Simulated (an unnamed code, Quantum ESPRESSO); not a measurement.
# Thickness dependence of 1T-MgF2, part 2 of 7

Wanted: polarisability and band edges of 1T-MgF2, layer by layer.

Quantum ESPRESSO 7.5; plane-wave DFT, RPBE, GBRV ultrasoft pseudopotentials made under PBE; geometry by the unnamed code with PAW datasets.

So far: Starting point; Geometry from the unnamed code, 1 layer.

## Step 3: SCF with pw.x, 1 layer: no field

The zero-field run is the reference. tefield and dipfield are on already, so that all runs share k-points and boundary.

Level of this step: plane-wave DFT, RPBE, GBRV ultrasoft pseudopotentials made under PBE (Quantum ESPRESSO 7.5). input_dft overrides the functional of the files.

The input, n1.f0.in:

```
&control
  prefix = 'n1.f0'
  outdir = './out'
  pseudo_dir = './pseudo'
  calculation = 'scf'
  tprnfor = .true.
  tefield = .true.
  dipfield = .true.
/
&system
  ibrav = 0
  nat = 3
  ntyp = 2
  ecutwfc = 40
  ecutrho = 200
  input_dft = 'rpbe'
  occupations = 'smearing'
  smearing = 'fd'
  degauss = 0.004
  edir = 3
  emaxpos = 0.97
  eopreg = 0.04
  eamp = 0.0
  nbnd = 16
/
&electrons
  conv_thr = 1e-09
  mixing_beta = 0.4
  electron_maxstep = 120
  mixing_mode = 'plain'
/
ATOMIC_SPECIES
  F   18.9984  f_pbe_v1.4.uspp.F.UPF
  Mg  24.3050  mg_pbe_v1.4.uspp.F.UPF
CELL_PARAMETERS angstrom
  3.10883528456947 0.00000000000000 -0.00000000000000
  -1.55441764228473 2.69233033261858 0.00000000000000
  -0.00000000000000 0.00000000000000 18.78885438200000
ATOMIC_POSITIONS crystal
  F   0.666666666667 0.333333333333 0.449821679783
  Mg  -0.000000000000 0.000000000000 0.499999971987
  F   0.333333333333 0.666666666667 0.550178348230
K_POINTS automatic
  12 12 1 0 0 0
```

On the command line:

```sh
$ OMP_NUM_THREADS=1 mpirun -n 4 pw.x -nk 4 -in n1.f0.in > n1.f0.out
```

Output:

```text
Program PWSCF v.7.5 starts
[citation notice left out]

     Parallel version (MPI & OpenMP), running on       4 processor cores
     Number of MPI processes:                 4
     Threads/MPI process:                     1

     MPI processes distributed on     1 nodes
[...]
Current dimensions of program PWSCF are:
     Max number of different atomic species (ntypx) = 10
     Max number of k-points (npk) =  40000
     Max angular momentum in pseudopotentials (lmaxx) =  4
     Presently no symmetry can be used with electric field

     IMPORTANT: XC functional enforced from input :
     Exchange-correlation= RPBE
                           (   1   4  44   4   0   0   0)
     Any further DFT definition will be discarded
     Please, verify this is what you really want

     K-points division:     npool     =       4
     Subspace diagonalization in iterative solution of the eigenvalue problem:
     a serial algorithm will be used

     G-vector sticks info
     --------------------
     sticks:   dense  smooth     PW     G-vecs:    dense   smooth      PW
     Sum         475     379    121                50661    36305    7139

     Using Slab Decomposition

     bravais-lattice index     =            0
     lattice parameter (alat)  =       5.8748  a.u.
     unit-cell volume          =    1061.2628 (a.u.)^3
     number of atoms/cell      =            3
     number of atomic types    =            2
     number of electrons       =        24.00
     number of Kohn-Sham states=           16
     kinetic-energy cutoff     =      40.0000  Ry
     charge density cutoff     =     200.0000  Ry
     scf convergence threshold =      1.0E-09
     mixing beta               =       0.4000
     number of iterations used =            8  plain     mixing
     Exchange-correlation= RPBE
                           (   1   4  44   4   0   0   0)

     celldm(1)=   5.874847  celldm(2)=   0.000000  celldm(3)=   0.000000
     celldm(4)=   0.000000  celldm(5)=   0.000000  celldm(6)=   0.000000

     crystal axes: (cart. coord. in units of alat)
               a(1) = (   1.000000   0.000000  -0.000000 )
               a(2) = (  -0.500000   0.866025   0.000000 )
               a(3) = (  -0.000000   0.000000   6.043696 )

     reciprocal axes: (cart. coord. in units 2 pi/alat)
               b(1) = (  1.000000  0.577350  0.000000 )
               b(2) = ( -0.000000  1.154701 -0.000000 )
               b(3) = (  0.000000  0.000000  0.165462 )

     PseudoPot. # 1 for F  read from file:
     ./pseudo/f_pbe_v1.4.uspp.F.UPF
     Pseudo is Ultrasoft, Zval =  7.0
     Generated by new atomic code, or converted to UPF format
     Using radial grid of  799 points,  4 beta functions with:
                l(1) =   0
                l(2) =   0
                l(3) =   1
                l(4) =   1
     Q(r) pseudized with  8 coefficients,  rinner =    0.950   0.950   0.950

     PseudoPot. # 2 for Mg read from file:
     ./pseudo/mg_pbe_v1.4.uspp.F.UPF
     Pseudo is Ultrasoft, Zval = 10.0
     Generated by new atomic code, or converted to UPF format
     Using radial grid of  821 points,  7 beta functions with:
                l(1) =   0
                l(2) =   0
                l(3) =   0
                l(4) =   1
                l(5) =   1
                l(6) =   2
                l(7) =   2
     Q(r) pseudized with  8 coefficients,  rinner =    1.200   1.200   1.200
                                                       1.200   1.200

     atomic species   valence    mass     pseudopotential
     F                 7.00    18.99840     F ( 1.00)
     Mg               10.00    24.30500     Mg( 1.00)

     No symmetry found

   Cartesian axes

     site n.     atom                  positions (alat units)
         1        F      tau(   1) = (   0.5000000   0.2886751   2.7185853  )
         2        Mg     tau(   2) = (  -0.0000000   0.0000000   3.0218477  )
         3        F      tau(   3) = (  -0.0000000   0.5773503   3.3251105  )

     number of k points=    74  Fermi-Dirac smearing, width (Ry)=  0.0040
                       cart. coord. in units 2pi/alat
        k(    1) = (   0.0000000   0.0000000   0.0000000), wk =   0.0138889
        k(    2) = (   0.0000000   0.0962250   0.0000000), wk =   0.0277778
        k(    3) = (   0.0000000   0.1924501   0.0000000), wk =   0.0277778
        k(    4) = (   0.0000000   0.2886751   0.0000000), wk =   0.0277778
        k(    5) = (   0.0000000   0.3849002   0.0000000), wk =   0.0277778
        k(    6) = (   0.0000000   0.4811252   0.0000000), wk =   0.0277778
        k(    7) = (   0.0000000  -0.5773503   0.0000000), wk =   0.0138889
        k(    8) = (   0.0833333   0.0481125   0.0000000), wk =   0.0277778
        k(    9) = (   0.0833333   0.1443376   0.0000000), wk =   0.0277778
        k(   10) = (   0.0833333   0.2405626   0.0000000), wk =   0.0277778
[...]
k(   74) = (  -0.5000000  -0.8660254   0.0000000), wk =   0.0138889

     Dense  grid:    50661 G-vectors     FFT dimensions: (  27,  27, 160)

     Smooth grid:    36305 G-vectors     FFT dimensions: (  24,  24, 144)

     Initial potential from superposition of free atoms

     starting charge      23.6998, renormalised to      24.0000

     negative rho (up, down):  5.270E-04 0.000E+00

     Adding external electric field

     Computed dipole along edir(3) :
        Dipole                0.0000 Ry au,          0.0000 Debye
        Dipole field          0.0000 Ry au,

        Potential amp.       -0.0000 Ry
        Total length         34.0856 bohr

     Starting wfcs are   13 randomized atomic wfcs +    3 random wfcs

     Self-consistent Calculation

     iteration #  1     ecut=    40.00 Ry     beta= 0.40
     Davidson diagonalization with overlap
     ethr =  1.00E-02,  avg # of iterations =  7.3

     negative rho (up, down):  3.040E-04 0.000E+00

     Adding external electric field

     Computed dipole along edir(3) :
        Dipole                0.0000 Ry au,          0.0001 Debye
        Dipole field          0.0000 Ry au,

        Potential amp.       -0.0000 Ry
        Total length         34.0856 bohr

     total energy              =    -223.13725210 Ry
     estimated scf accuracy    <       0.25789222 Ry

     iteration #  2     ecut=    40.00 Ry     beta= 0.40
[...]
negative rho (up, down):  2.065E-04 0.000E+00

[...]
Dipole                0.0000 Ry au,          0.0000 Debye
[...]
total energy              =    -223.18428838 Ry
     estimated scf accuracy    <       0.01720379 Ry

     iteration #  3     ecut=    40.00 Ry     beta= 0.40
[...]
negative rho (up, down):  2.031E-04 0.000E+00

[...]
Dipole               -0.0000 Ry au,         -0.0001 Debye
[...]
total energy              =    -223.18470395 Ry
     estimated scf accuracy    <       0.00529190 Ry

     iteration #  4     ecut=    40.00 Ry     beta= 0.40
[...]
negative rho (up, down):  2.074E-04 0.000E+00

[...]
Dipole                0.0000 Ry au,          0.0000 Debye
[...]
total energy              =    -223.18515515 Ry
     estimated scf accuracy    <       0.00020130 Ry

     iteration #  5     ecut=    40.00 Ry     beta= 0.40
[...]
negative rho (up, down):  2.149E-04 0.000E+00

[...]
Dipole               -0.0000 Ry au,         -0.0000 Debye
[...]
total energy              =    -223.18521168 Ry
     estimated scf accuracy    <       0.00003195 Ry

     iteration #  6     ecut=    40.00 Ry     beta= 0.40
[...]
negative rho (up, down):  2.229E-04 0.000E+00

[...]
Dipole                0.0000 Ry au,          0.0000 Debye
[...]
total energy              =    -223.18522213 Ry
     estimated scf accuracy    <       0.00000242 Ry

     iteration #  7     ecut=    40.00 Ry     beta= 0.40
[...]
negative rho (up, down):  2.287E-04 0.000E+00

[...]
Dipole               -0.0000 Ry au,         -0.0000 Debye
[...]
total energy              =    -223.18522294 Ry
     estimated scf accuracy    <       0.00000025 Ry

     iteration #  8     ecut=    40.00 Ry     beta= 0.40
[...]
negative rho (up, down):  2.326E-04 0.000E+00

[...]
Dipole               -0.0000 Ry au,         -0.0000 Debye
[...]
total energy              =    -223.18522300 Ry
     estimated scf accuracy    <          2.2E-09 Ry

     iteration #  9     ecut=    40.00 Ry     beta= 0.40
[...]
negative rho (up, down):  2.392E-04 0.000E+00

[...]
Dipole               -0.0000 Ry au,         -0.0000 Debye
[...]
End of self-consistent calculation

          k = 0.0000 0.0000 0.0000 (  4469 PWs)   bands (ev):

   -78.2019 -44.9771 -44.9323 -44.9323 -27.3657 -26.5491  -9.0949  -8.2246
    -8.2246  -7.5922  -7.5922  -7.4335   0.3439   1.6388   2.2074   3.1225

          k = 0.0000 0.0962 0.0000 (  4471 PWs)   bands (ev):

   -78.2017 -44.9764 -44.9356 -44.9330 -27.3370 -26.5507  -9.0887  -8.3817
    -8.2490  -7.6907  -7.6041  -7.3566   0.5672   1.7763   2.3552   3.2693

          k = 0.0000 0.1925 0.0000 (  4504 PWs)   bands (ev):

   -78.2011 -44.9746 -44.9447 -44.9347 -27.2563 -26.5566  -9.1059  -8.7148
    -8.3140  -7.8939  -7.6374  -7.2470   1.1797   2.1860   2.7971   3.7043

          k = 0.0000 0.2887 0.0000 (  4518 PWs)   bands (ev):

   -78.2003 -44.9723 -44.9569 -44.9372 -27.1392 -26.5705  -9.2723  -9.0288
    -8.3992  -8.0072  -7.6844  -7.2077   2.0684   2.8600   3.5278   4.4156

          k = 0.0000 0.3849 0.0000 (  4542 PWs)   bands (ev):

   -78.1994 -44.9716 -44.9674 -44.9396 -27.0079 -26.5971  -9.5985  -9.2214
    -8.4810  -7.9511  -7.7328  -7.2539   3.1441   3.7840   4.5357   5.3871

          k = 0.0000 0.4811 0.0000 (  4550 PWs)   bands (ev):

   -78.1988 -44.9789 -44.9672 -44.9414 -26.8896 -26.6377  -9.8573  -9.3504
    -8.5389  -7.8017  -7.7689  -7.3652   4.3466   4.9201   5.7982   6.5353

[...]
the Fermi energy is    -2.8689 ev

!    total energy              =    -223.18522298 Ry
     estimated scf accuracy    <          3.3E-10 Ry
     smearing contrib. (-TS)   =       0.00000000 Ry
     internal energy E=F+TS    =    -223.18522298 Ry

     The total energy is F=E-TS. E is the sum of the following terms:
     one-electron contribution =   -1164.36090240 Ry
     hartree contribution      =     582.26951581 Ry
     xc contribution           =     -36.12735877 Ry
     ewald contribution        =     395.03352237 Ry
     electric field correction =       0.00000000 Ry

     convergence has been achieved in   9 iterations

     Forces acting on atoms (cartesian axes, Ry/au):

     atom    1 type  1   force =     0.00000011   -0.00000003   -0.00820243
     atom    2 type  2   force =     0.00000007    0.00000001   -0.00000006
     atom    3 type  1   force =    -0.00000018    0.00000002    0.00820249

     Total force =     0.011600     Total SCF correction =     0.000060

[...]
=------------------------------------------------------------------------------=
   JOB DONE.
=------------------------------------------------------------------------------=
[...]
[key lines of the parts left out:]
Dipole field         -0.0000 Ry au,
```

Read from the output:

| Item | Value |
| --- | --- |
| free energy | -3036.5897 eV |
| Fermi energy | -2.869 eV |
| dipole along the normal | 0 e·Å |
| valence top, on the run's zero | -7.199 eV |
| conduction bottom, on the run's zero | 0.3439 eV |
| gap by band count | 7.543 eV |

The run needed 9 iterations to bring the estimated error under 1e-09 Ry; the largest force on any atom, held or free, is 0.21 eV/Å.

## Step 4: Electrostatic potential, 1 layer

plot_num = 11 writes the bare and Hartree potential. It leaves out exchange and correlation, which fade slowly, so it flattens close to the surface.

The input, n1.f0.pot.in:

```
&inputpp
  prefix = 'n1.f0'
  outdir = './out'
  filplot = 'n1.f0.pot.dat'
  plot_num = 11
/
```

On the command line:

```sh
$ OMP_NUM_THREADS=1 mpirun -n 4 pp.x -in n1.f0.pot.in > n1.f0.pot.out
```

Output:

```text
[banner, memory and clock lines left out]
Program POST-PROC v.7.5 starts

          URL

     ./out/n1.f0.save/

     IMPORTANT: XC functional enforced from input :
     Exchange-correlation= RPBE
                           (   1   4  44   4   0   0   0)
     Any further DFT definition will be discarded
     Please, verify this is what you really want

     negative rho (up, down):  2.392E-04 0.000E+00

     Adding external electric field

     Computed dipole along edir(3) :
        Dipole               -0.0000 Ry au,         -0.0000 Debye
        Dipole field         -0.0000 Ry au,

        Potential amp.        0.0000 Ry
        Total length         34.0856 bohr

     Calling punch_plot, plot_num =  11

     Adding external electric field

     Computed dipole along edir(3) :
        Dipole               -0.0000 Ry au,         -0.0000 Debye
        Dipole field         -0.0000 Ry au,

        Potential amp.        0.0000 Ry
        Total length         34.0856 bohr

     Writing data to file  n1.f0.pot.dat
     Message from routine chdens:
     namelist plot not found or invalid, exiting

Note: The following floating-point exceptions are signalling: IEEE_UNDERFLOW_FLAG
Note: The following floating-point exceptions are signalling: IEEE_UNDERFLOW_FLAG
Note: The following floating-point exceptions are signalling: IEEE_UNDERFLOW_FLAG
Note: The following floating-point exceptions are signalling: IEEE_UNDERFLOW_FLAG
```

This step gave:

- slope of the potential above: 4.82e-5 eV/Å
- upper vacuum line continued to the top atoms, over the valence top: 9.640 eV
- slope of the potential below: -8.59e-6 eV/Å
- lower vacuum line continued to the bottom atoms, over the valence top: 9.641 eV
- vacuum level at the upper face over the valence top of the mesh: 9.641 eV
- vacuum level at the lower face over the valence top of the mesh: 9.641 eV

Electrostatic potential energy of an electron, with the sawtooth; zero at the highest filled level of the SCF mesh. Table of potential energy, planar mean by z:

```
z (Å)  potential energy, planar mean (eV)
  0.0                                9.64
  0.5                                9.64
  1.0                                9.64
  1.5                                9.64
  2.0                                9.64
  2.5                                9.64
  3.0                                9.64
  3.5                                9.64
  4.0                                9.64
  4.5                                9.64
  5.0                                9.64
  5.5                                9.64
  6.0                                9.64
  6.5                                9.63
  7.0                                9.55
  7.5                                9.06
  8.0                                5.14
  8.5                               -3.27
  9.0                               -3.68
  9.5                               -6.62
 10.0                               -2.94
 10.5                              -0.741
 11.0                                7.78
 11.5                                9.38
 12.0                                9.60
 12.5                                9.63
 13.0                                9.64
 13.5                                9.64
 14.0                                9.64
 14.5                                9.64
 15.0                                9.64
 15.5                                9.64
 16.0                                9.64
 16.5                                9.64
 17.0                                9.64
 17.5                                9.64
 18.0                                9.64
 18.5                                9.64
```

## Step 5: Self-consistent run, 1 layer: field 0.1 V/Å

eamp is the field in Hartree atomic units (1 a.u. = 51.42 V/Å). With dipfield on, it is the field in the vacuum beside an isolated sheet. The run starts from the density of the one before.

n1.f1.in is the input of step 3 with these lines changed:

```diff
@@ -1,3 +1,3 @@
 &control
-  prefix = 'n1.f0'
+  prefix = 'n1.f1'
   outdir = './out'
@@ -22,3 +22,3 @@
   eopreg = 0.04
-  eamp = 0.0
+  eamp = 0.00194469
   nbnd = 16
@@ -30,2 +30,3 @@
   mixing_mode = 'plain'
+  startingpot = 'file'
 /
```

On the command line:

```sh
$ cp -r out/n1.f0.save out/n1.f1.save
$ OMP_NUM_THREADS=1 mpirun -n 4 pw.x -nk 4 -in n1.f1.in > n1.f1.out
```

Output:

```text
[banner, memory and clock lines left out]
Program PWSCF v.7.5 starts
[...]
number of electrons       =        24.00
     number of Kohn-Sham states=           16
     kinetic-energy cutoff     =      40.0000  Ry
     charge density cutoff     =     200.0000  Ry
[...]
number of k points=    74  Fermi-Dirac smearing, width (Ry)=  0.0040
[...]
Dense  grid:    50661 G-vectors     FFT dimensions: (  27,  27, 160)
[...]
The initial density is read from file :
[...]
negative rho (up, down):  2.392E-04 0.000E+00
[...]
Starting wfcs are   13 randomized atomic wfcs +    3 random wfcs
[...]
negative rho (up, down):  2.392E-04 0.000E+00
[...]
estimated scf accuracy    <       0.00007398 Ry
[...]
negative rho (up, down):  2.392E-04 0.000E+00
[...]
estimated scf accuracy    <       0.00000488 Ry
[...]
negative rho (up, down):  2.392E-04 0.000E+00
[...]
estimated scf accuracy    <       0.00000022 Ry
[...]
negative rho (up, down):  2.392E-04 0.000E+00
[...]
estimated scf accuracy    <       0.00000001 Ry
[...]
negative rho (up, down):  2.392E-04 0.000E+00
[...]
estimated scf accuracy    <          1.3E-09 Ry
[...]
negative rho (up, down):  2.392E-04 0.000E+00
[...]
Computed dipole along edir(3) :
        Dipole                0.0178 Ry au,          0.0452 Debye
        Dipole field          0.0002 Ry au,
        E field amplitude [Ha a.u.]:  1.9447E-03
        Potential amp.        0.1182 Ry
        Total length         34.0856 bohr
[...]
the Fermi energy is    -3.0083 ev
!    total energy              =    -223.18525755 Ry
     estimated scf accuracy    <          6.5E-11 Ry
     smearing contrib. (-TS)   =       0.00000000 Ry
     internal energy E=F+TS    =    -223.18525755 Ry
[...]
one-electron contribution =   -1164.36053230 Ry
     hartree contribution      =     582.26914126 Ry
     xc contribution           =     -36.12732352 Ry
     ewald contribution        =     395.03352237 Ry
     electric field correction =      -0.00006537 Ry
     convergence has been achieved in   6 iterations
[...]
Total force =     0.012391     Total SCF correction =     0.000046
[...]
```

Read from the output:

- free energy: -3036.5901 eV
- Fermi energy: -3.008 eV
- dipole along the normal: 0.009410 e·Å
- valence top, on the run's zero: -7.181 eV
- conduction bottom, on the run's zero: 0.3476 eV
- gap by band count: 7.529 eV

## Step 6: Electrostatic potential, 1 layer

The input, n1.f1.pot.in:

```
&inputpp
  prefix = 'n1.f1'
  outdir = './out'
  filplot = 'n1.f1.pot.dat'
  plot_num = 11
/
```

On the command line:

```sh
$ OMP_NUM_THREADS=1 mpirun -n 4 pp.x -in n1.f1.pot.in > n1.f1.pot.out
```

Numbers from this step:

- slope of the potential above: 0.1000 eV/Å
- upper vacuum line continued to the top atoms, over the valence top: 9.632 eV
- slope of the potential below: 0.09999 eV/Å
- lower vacuum line continued to the bottom atoms, over the valence top: 9.647 eV

The slope in the vacuum is 0.100 eV/Å for an applied 0.10 V/Å, as it should be.

(Part 2 of 7 ends here.)

[Logs are printed without paths, hosts, clocks, repeated set-up lines and the standing remarks that a program may print on its own settings, such as how far it seeks lower states.]

[Hosts, paths, dates, database ids (printed as entryN), source tags and the programs' standing remarks are cut or masked in the printed files.]

[Maps of the electrostatic potential energy from the unnamed code leave out the sawtooth potential of an applied field or a dipole correction, so their vacuum need not be flat; planar profiles and work functions include it.]
